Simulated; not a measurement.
## How many bands does the GW gap of HfS2 (1T monolayer) need?

Aim: see how the G0W0 gap of HfS2 (1T monolayer) on PBE moves with empty bands and screening cutoff, and what each rung costs.

Main program and level: unnamed code; G0W0 on PBE, plane waves, PAW; PAW set soft_1.

**1. The structure**

The cell holds 3 atoms: 1 Hf and 2 S. Its edges and angles: a = 3.622 Å, b = 3.622 Å, c = 29.000 Å, α = 90.0°, β = 90.0°, γ = 120.0°. Vacuum lies along c.

The structure was relaxed with PBE-D3(BJ). The runs that relaxed it are not among those shown. Spin-orbit coupling is left out unless a step names it. The Coulomb interaction is cut off across the vacuum.

**2. 175 empty bands, screening to 38 eV**

Now the one-shot GW correction: screening in the RPA, then the self-energy of the levels asked for. This step takes PAW set soft_1 files.

The input, input.yaml:

```yaml
crystal:
  lattice:
    - [3.6221838344, 0.0, 0.0]
    - [-1.8110919172, 3.1369032178, 0.0]
    - [0.0, 0.0, 29.0]
  atoms:
    - { symbol: Hf, position: [0.0, 0.0, 0.5] }
    - { symbol: S, position: [0.3333333333, 0.6666666667, 0.5501038486] }
    - { symbol: S, position: [0.6666666667, 0.3333333333, 0.4498961514] }
  periodic: [true, true, false]
kpoints:
  mp_grid: { grid: [6, 6, 1] }
hamiltonian:
  xc: pbe
  pseudopotentials: { kind: paw, paw: { folder: soft_1 } }
scf:
  occupations: { method: fixed }
gw:
  n_empty_bands: 175
  ecut_chi: 38
  qp_bands: [v2, c2]
  qp_kpoints: band_edges
  screening: { model: contour_deformation }
```

Command:

```sh
> dft run input.yaml --threads 3 --pin off --max-ram 92160MiB --backend cuda --events-out ev --progress --plain --runs-dir out --devices 1 --max-vram 13GiB
```

Numbers of over 12 decimals in the logs are rounded to 6 here.

The log of the run:

```text
GPUs: using 1 of 1 available (devices: 1).
Engine: dft, x86_64-unknown-linux-gnu
Pseudopotentials: kind: paw
Pseudopotential: Hf, paw, valence charge 26, recommended cutoff 420 eV (normal), soft_1/Hf.paw
Pseudopotential: S, paw, valence charge 6, recommended cutoff 420 eV (normal), soft_1/S.paw
Functional definition: PBE
  parameter kappa = 0.804
  parameter beta = 0.066725
  exchange = pbe_x(kappa = kappa, mu = beta*pi^2/3)
  correlation = pbe_c(beta = beta)
device memory: the entry about to start is reckoned to put 2.5 GiB on a device that reports 60.5 GiB free (of which the cap on the GPU budget leaves the run 13.0 GiB)
GPU FFT provider: cuFFT
GPU libraries: cuBLAS 13.8.2, cuFFT 12.4.0, cuSOLVER 12.3.4
Crystal: 3 atoms, lattice volume = 329.511 Å³
Basis set: ecut = 420 eV, 6337 PW (Γ)
Bands: 23, of which v1, the nominal top of the filled ones, is band 19 counted from 1 (18 counted from 0)
Symmetry: 12 space group operations
Space group: P-3m1 (ITA 164), of the structure as read, at distance tolerance 6.9e-5 Å
k-points: 7 of 36
Non-local potential: Hf, projectors of the file, l = 0: 3, l = 1: 2, l = 2: 2, l = 3: 3
Non-local potential: S, projectors of the file, l = 0: 2, l = 1: 2, l = 2: 1
PAW form: soft (Blöchl's): semilocal exchange-correlation on the pseudo side does not see the compensation charge
PAW one-centre angular grid: Hf, 590 points (default); XC on 64 Gauss nodes
PAW one-centre angular grid: S, 110 points (default); XC on 64 Gauss nodes
Initial density: superposition of atomic densities (neutral atoms: chi_scale 0, normalization atom)
Initial wavefunctions: pseudopotential atomic-orbital guess
GPU buffer pool allocated for 125000 grid points (all kernels)
GPU transforms: local potential and band sums: pruned to the plane-wave sphere, on 25×25×200
Functional: x = pbe(κ = 0.804, μ = 0.219515), c = pbe(β = 0.066725)
SCF iter   1: F=—  HF=-17531.934596 eV  |F-HF|=—  |Δ(HF+E_count)|=         —  Δρ=2.39e-2  dr2=3.04e0  ethr=3.10e-3  ⟨swp⟩=7.1  Hψ=902  notcnv=0  defer=11
preconditioner: auto → none  [insulator: Δε(μ)=2.184 eV  Ē_g=11.544 eV  n_scr=16 (ndim 8)  ℏωp=11.2 eV  f_vac=0.769  ε∞_Penn≈1.9]
SCF iter   2: F=—  HF=-17531.243721 eV  |F-HF|=—  |Δ(HF+E_count)|=   6.91e-1  Δρ=1.27e-2  dr2=1.06e0  ethr=3.10e-3  ⟨swp⟩=4.1  Hψ=457  notcnv=0  defer=13
SCF iter   3: F=—  HF=-17531.079999 eV  |F-HF|=—  |Δ(HF+E_count)|=   1.64e-1  Δρ=6.41e-3  dr2=2.81e-1  ethr=2.78e-3  ⟨swp⟩=4.7  Hψ=400  notcnv=0  defer=14
SCF iter   4: F=—  HF=-17531.031288 eV  |F-HF|=—  |Δ(HF+E_count)|=   4.87e-2  Δρ=3.27e-3  dr2=2.94e-2  ethr=7.40e-4  ⟨swp⟩=3.3  Hψ=326  notcnv=0  defer=13
SCF iter   5: F=—  HF=-17531.032554 eV  |F-HF|=—  |Δ(HF+E_count)|=   1.27e-3  Δρ=7.92e-4  dr2=1.21e-3  ethr=7.75e-5  ⟨swp⟩=3.1  Hψ=337  notcnv=0  defer=13
SCF iter   6: F=—  HF=-17531.032328 eV  |F-HF|=—  |Δ(HF+E_count)|=   2.26e-4  Δρ=2.28e-4  dr2=2.08e-4  ethr=3.18e-6  ⟨swp⟩=3.4  Hψ=408  notcnv=0  defer=13
SCF iter   7: F=—  HF=-17531.032290 eV  |F-HF|=—  |Δ(HF+E_count)|=   3.76e-5  Δρ=3.06e-5  dr2=2.35e-6  ethr=5.47e-7  ⟨swp⟩=3.1  Hψ=321  notcnv=0  defer=13
SCF iter   8: F=—  HF=-17531.032291 eV  |F-HF|=—  |Δ(HF+E_count)|=   1.06e-6  Δρ=8.74e-6  dr2=1.16e-7  ethr=6.19e-9  ⟨swp⟩=3.3  Hψ=389  notcnv=0  defer=13
SCF iter   9: F=-17531.032291 eV  HF=-17531.032291 eV  |F-HF|=5.57e-8  |Δ(HF+E_count)|=   6.88e-8  Δρ=3.08e-6  dr2=6.23e-8  ethr=2.63e-10  ⟨swp⟩=13.3  Hψ=988  notcnv=0
SCF 1 converged in 9 iterations: F = -17531.032291 eV  dr2 = 6.23e-8
  greatest PAW one-centre occupation: 0.999 electrons in one spin orbital (limit 2), on the Hf atom at site 0 (counted from 0), in its partial waves of l = 0
device memory: the entry about to start is reckoned to put 3.3 GiB on a device that reports 58.9 GiB free (of which the cap on the GPU budget leaves the run 13.0 GiB)
NSCF: frozen V_eff on 7 k-points
the band table was solved once the SCF had ended and its energy, with any forces and stress, was formed, with the checks that follow a solve (1247 applications of the Hamiltonian). They found nothing against the state; the energy, forces and stress were not computed again (output.eigenvalues in the input reference)
device memory: the entry about to start is reckoned to put 4.3 GiB on a device that reports 56.1 GiB free (of which the cap on the GPU budget leaves the run 13.0 GiB)
NSCF: frozen V_eff on 7 k-points
G₀W₀ screening: q 1/7
[... further progress lines ...]
SCF converged after 9 iterations
Free energy (F): -17531.032291 eV
Harris-Foulkes:  -17531.032291 eV  (|F-HF|=5.57e-8)
Internal energy: -17531.032291 eV  (E = F + TS)
E sigma→0 (E₀):  -17531.032291 eV
Fermi energy:    -6.341142 eV
--- Per-component energies (eV) ---
  E_band       = -790.043589
  E_kinetic    = 615.965346
  E_local      = -78380.831973  (includes V_loc(G=0)·N_el)
  E_nonlocal   = 130.046787
  E_hartree    = 38671.471447
  E_xc         = -443.790338
  E_vxc        = -419.383011  (∫ρ·V_xc dr)
  E_paw        = -8914.800869  (= ΣΔE_a)
  E_vpaw       = -78.828868  (= ΣTr[D̂ρ^β])
  E_aug_tail   = 0.000081  (compensation charges beyond the density's cutoff)
  E_ewald      = 30790.907228
  E_smearing   = -0.000000  (= −TS)
  E_closure    = -0.000000  (closes the sum)
  Σ components = -17531.032291   (vs F -17531.032291, Δ=0.00e0)
--- Band table (eV; the first three rows and the last of 7) ---
  k-point 0: bands = [... 15 lower, -8.9663, -7.2545, -6.3411, -6.3411, -4.2905, -4.2905, -3.5759, -1.0318]
  k-point 1: bands = [... 15 lower, -8.8202, -7.8622, -6.9286, -6.8538, -4.4287, -3.5145, -3.0519, -1.4604]
  k-point 2: bands = [... 15 lower, -8.8882, -8.7045, -7.3855, -7.2488, -4.9388, -2.6011, -2.3726, -0.6269]
  k-point 6: bands = [... 15 lower, -9.7982, -8.2329, -8.2329, -8.1519, -3.5358, -2.7287, -2.7287, -0.4100]
--- G₀W₀: contour deformation, 7 samples at zero and on the imaginary axis and 2 off it, 36 q-points, 175 empty bands' worth ---
  eigenvalues of the whole cell's RPA ε∞ on this k-mesh (on a slab, of 1 + 4πα/V) = 1.1559, 3.1646, 3.1646; static W/v taken at q = 0 is 0.524153
  bands read: the sum over 194 bands ends inside a degenerate multiplet in 1 slot, whose members it reads at an even weight; the widest, k=6: bands 194 to 195 (counted from 1) at 1/2 each
  gw.qp_kpoints: band_edges: 7 of 7 stored k-points solved, in 1 pass; an edge of the gap read off the rows below is read off those points alone
    ik  band        ε_KS         Σx   Σc(E_QP)       V_xc       Z   E_QP_lin       E_QP  E_QP is
     0    18     -6.3411   -18.6225     2.0849   -16.3284  0.7373    -6.5515    -6.5503  root
     0    19     -6.3411   -18.6225     2.0849   -16.3284  0.7373    -6.5515    -6.5503  root
     0    20     -4.2905   -10.7608    -4.1339   -15.9050  0.7395    -3.2366    -3.2801  root
     0    21     -4.2905   -10.7608    -4.1339   -15.9050  0.7395    -3.2366    -3.2801  root
     1    18     -6.9286   -18.1293     2.0331   -15.8463  0.7319    -7.1804    -7.1784  root
     1    19     -6.8538   -17.8852     2.3925   -15.1564  0.7256    -7.1941    -7.1901  root
     1    20     -4.4287   -10.4173    -3.9107   -15.2824  0.7409    -3.4367    -3.4743  root
     1    21     -3.5145   -11.2166    -4.2786   -16.5180  0.7263    -2.4411    -2.4918  root
     2    18     -7.3855   -18.3557     2.3857   -15.6450  0.7259    -7.7145    -7.7105  root
     2    19     -7.2488   -18.0170     2.5143   -15.1602  0.7179    -7.5958    -7.5913  root
     2    20     -4.9388   -10.0735    -3.5997   -14.5645  0.7448    -4.0172    -4.0474  root
     2    21     -2.6011   -11.3724    -4.9053   -17.3536  0.7100    -1.4697    -1.5251  root
     3    18     -7.6539   -17.9866     2.6939   -14.8908  0.7118    -8.0629    -8.0558  root
     3    19     -7.3955   -18.5974     2.5461   -15.7051  0.7257    -7.7461    -7.7417  root
     3    20     -5.1223   -10.2408    -3.4271   -14.5447  0.7446    -4.2175    -4.2456  root
     3    21     -2.1976   -11.8301    -5.2303   -18.1856  0.7060    -1.0061    -1.0724  root
     4    18     -7.9246   -17.9170     2.3648   -15.2420  0.7153    -8.2398    -8.2348  root
     4    19     -6.9419   -18.2069     2.4670   -15.4235  0.7230    -7.2619    -7.2583  root
     4    20     -3.9554   -10.3755    -4.2324   -15.5777  0.7304    -2.9420    -2.9856  root
     4    21     -3.7078   -10.7208    -3.7870   -15.4488  0.7302    -2.7297    -2.7667  root
     5    18     -8.3201   -18.2569     2.7806   -15.1225  0.7013    -8.6803    -8.6739  root
     5    19     -7.5986   -18.1463     2.6758   -15.1000  0.7118    -7.9743    -7.9691  root
     5    20     -4.2088   -10.5846    -3.7653   -15.2740  0.7355    -3.2471    -3.2847  root
     5    21     -2.8179   -10.8622    -4.5727   -16.4578  0.7156    -1.7470    -1.7951  root
     6    18     -8.2329   -18.3721     2.8806   -15.1577  0.6879    -8.5718    -8.5667  root
     6    19     -8.1519   -18.1485     2.9734   -14.7276  0.7041    -8.6077    -8.5994  root
     6    20     -3.5358   -10.2891    -4.5358   -15.8181  0.7336    -2.4926    -2.5426  root
     6    21     -2.7287   -10.9503    -4.5849   -16.5576  0.7095    -1.6581    -1.7062  root
```

The job ended after 12 s (1 × NVIDIA H100 80GB HBM3 (shared by 6 runs) with 3 threads of AMD EPYC 7R13 (Zen 3), shared host; peak memory 1.3 GiB).

In the SCF lines HF is the Harris–Foulkes energy and dr2 the Hartree energy of the density residual, in eV; the loop may stop once dr2 is under the threshold and the program's other checks hold. Hψ counts applications of the Hamiltonian.

This step gave:

| Item | Value |
| --- | --- |
| bands summed | 194 |
| plane waves in the screening matrix | 167 |
| q-points in the mesh | 36 |
| G0W0 gap on the mesh | 2.305 eV |
| k of the valence top | 0, 0, 0 |
| k of the conduction bottom | 0, -0.5, 0 |
| starting gap on the mesh | 1.219 eV |
| Z at the valence top | 0.7373 |
| Z at the conduction bottom | 0.7446 |
| least direct G0W0 gap on the computed points | 3.270 eV |

The gap on the mesh goes from 1.22 eV to 2.30 eV, a correction of +1.09 eV. Between the two edge states, bare exchange in place of the xc potential would open the gap by 6.60 eV, and correlation takes back 5.51 eV.

**3. 438 empty bands, screening to 70 eV**

Another rung: the empty bands reach about as high as the screening cutoff, so the two stay in balance.

Changes to input.yaml since step 2:

```diff
@@ -17,5 +17,6 @@
   occupations: { method: fixed }
+  convergence: { dr2_threshold: 1.0e-10 }
 gw:
-  n_empty_bands: 175
-  ecut_chi: 38
+  n_empty_bands: 438
+  ecut_chi: 70.0
   qp_bands: [v2, c2]
```

The log of the run:

```text
GPUs: using 1 of 1 available (devices: 1).
[...]
GPU FFT provider: cuFFT
GPU libraries: cuBLAS 13.8.2, cuFFT 12.4.0, cuSOLVER 12.3.4
Crystal: 3 atoms, lattice volume = 329.511 Å³
Basis set: ecut = 420 eV, 6337 PW (Γ)
Bands: 23, of which v1, the nominal top of the filled ones, is band 19 counted from 1 (18 counted from 0)
[... 1 set-up line as in the run before ...]
[...]
k-points: 7 of 36
[...]
GPU buffer pool allocated for 125000 grid points (all kernels)
[...]
SCF iter   1: F=—  HF=-17531.934596 eV  |F-HF|=—  |Δ(HF+E_count)|=         —  Δρ=2.39e-2  dr2=3.04e0  ethr=3.10e-3  ⟨swp⟩=7.1  Hψ=902  notcnv=0  defer=11
[...]
SCF iter  11: F=-17531.032291 eV  HF=-17531.032291 eV  |F-HF|=0.00e0  |Δ(HF+E_count)|=  3.02e-10  Δρ=6.37e-8  dr2=1.22e-11  ethr=1.00e-12  ⟨swp⟩=12.1  Hψ=1246  notcnv=0
SCF 1 converged in 11 iterations: F = -17531.032291 eV  dr2 = 1.22e-11
[...]
NSCF: frozen V_eff on 7 k-points
[...]
G₀W₀ screening: q 1/7
[... further progress lines ...]
SCF converged after 11 iterations
Free energy (F): -17531.032291 eV
[...]
Internal energy: -17531.032291 eV  (E = F + TS)
E sigma→0 (E₀):  -17531.032291 eV
Fermi energy:    -6.341305 eV
[...]
--- Band table (eV; the first three rows and the last of 7) ---
  k-point 0: bands = [... 15 lower, -8.9665, -7.2547, -6.3413, -6.3413, -4.2907, -4.2907, -3.5761, -1.0319]
  k-point 1: bands = [... 15 lower, -8.8204, -7.8624, -6.9287, -6.8540, -4.4289, -3.5147, -3.0521, -1.4606]
  k-point 2: bands = [... 15 lower, -8.8884, -8.7047, -7.3857, -7.2489, -4.9390, -2.6013, -2.3728, -0.6270]
  k-point 6: bands = [... 15 lower, -9.7984, -8.2331, -8.2331, -8.1521, -3.5360, -2.7289, -2.7289, -0.4102]
[...]
0    18     -6.3413   -18.6225     1.7911   -16.3284  0.7286    -6.8523    -6.8442  root
     0    19     -6.3413   -18.6225     1.7911   -16.3284  0.7286    -6.8523    -6.8442  root
     0    20     -4.2907   -10.7609    -4.3808   -15.9051  0.7335    -3.5045    -3.5274  root
     0    21     -4.2907   -10.7609    -4.3808   -15.9051  0.7335    -3.5045    -3.5274  root
     1    18     -6.9287   -18.1293     1.7615   -15.8463  0.7240    -7.4595    -7.4501  root
     1    19     -6.8540   -17.8852     2.1421   -15.1564  0.7169    -7.4537    -7.4406  root
     1    20     -4.4289   -10.4174    -4.1479   -15.2825  0.7348    -3.6922    -3.7117  root
     1    21     -3.5147   -11.2168    -4.5426   -16.5180  0.7194    -2.7298    -2.7560  root
[...]
6    18     -8.2331   -18.3721     2.6568   -15.1577  0.6788    -8.8038    -8.7905  root
     6    19     -8.1521   -18.1485     2.7547   -14.7276  0.6975    -8.8384    -8.8183  root
     6    20     -3.5360   -10.2892    -4.7812   -15.8182  0.7276    -2.7621    -2.7883  root
     6    21     -2.7289   -10.9504    -4.8450   -16.5577  0.7024    -1.9437    -1.9666  root
```

The job ended after 20 s (1 × NVIDIA H100 80GB HBM3 (shared by 6 runs) with 3 threads; peak memory 1.8 GiB; 28 s of CPU time).

Numbers from this step:

```
bands summed                                 : 457
plane waves in the screening matrix          : 477
q-points in the mesh                         : 36
G0W0 gap on the mesh                         : 2.375 eV
k of the valence top                         : 0, 0, 0
k of the conduction bottom                   : 0, -0.5, 0
starting gap on the mesh                     : 1.219 eV
Z at the valence top                         : 0.7286
Z at the conduction bottom                   : 0.7386
least direct G0W0 gap on the computed points : 3.317 eV
```

Against the run with 6×6×1 mesh, 175 empty bands, screening to 38 eV, PAW set soft_1 files, the gap moves by +0.07 eV.

**4. Convergence and cost**

Times are wall times on 1 × NVIDIA H100 80GB HBM3 (shared by 6 runs) with 3 threads of AMD EPYC 7R13 (Zen 3), shared host, good to a factor of about two.

| mesh | files | frequency | bands summed | cutoff (eV) | start (eV) | G0W0 (eV) | time | host memory (GiB) |
| --- | --- | --- | --- | --- | --- | --- | --- | --- |
| 6×6×1 | PAW set soft_1 | contour deformation | 194 | 38 | 1.219 | 2.305 | 12 s | 1.3 |
| 6×6×1 | PAW set soft_1 | contour deformation | 457 | 70 | 1.219 | 2.375 | 20 s | 1.8 |

The parts of the quasiparticle energy at the two band edges (eV; QP = start + Σx + Σc − Vxc):

| run | edge | start | Σx | Σc | Vxc | Z | QP |
| --- | --- | --- | --- | --- | --- | --- | --- |
| 194 bands | valence top | -6.34 | -18.62 | 2.08 | -16.33 | 0.74 | -6.55 |
| 194 bands | conduction bottom | -5.12 | -10.24 | -3.43 | -14.54 | 0.74 | -4.25 |
| 457 bands | valence top | -6.34 | -18.62 | 1.79 | -16.33 | 0.73 | -6.84 |
| 457 bands | conduction bottom | -5.12 | -10.24 | -3.65 | -14.54 | 0.74 | -4.47 |

**5. Results**

* 194 bands, 38 eV: 2.305 eV
* 457 bands, 70 eV: 2.375 eV
* estimated limit in bands and cutoff: 2.43 eV
* mesh and start: 6×6×1, PBE

In words: A line in one over the bands through the two rungs gives 2.43 eV, +0.05 eV from the top rung; with two points alone it is an unchecked estimate. The rungs stand 0.12 eV (194 bands) and 0.05 eV (457 bands) from it. From 194 to 457 bands the gap moves by +0.07 eV. Σc changes by −0.29 eV at the valence top and −0.22 eV at the conduction bottom, so the levels themselves move more than the gap between them. The mesh in the plane is coarse for a sheet; gap and any exciton binding can still move on denser ones. The many-body steps are scalar-relativistic: spin-orbit coupling is not in them.

[Paths, hosts, dates, memory and timing lines, banners, echoed tables and standing remarks are left out of the program output.]

[Logs are printed without paths, hosts, clocks, repeated set-up lines and the standing remarks that a program may print on its own settings, such as how far it seeks lower states.]

[Runs of the session that timed out or met a known fault of the program may be left out.]

[Cells called generated may have been cut or substituted from an entry of the Crystallography Open Database or the Materials Project.]

[Hosts, paths, dates, database ids (printed as entryN), source tags and the programs' standing remarks are cut or masked in the printed files.]
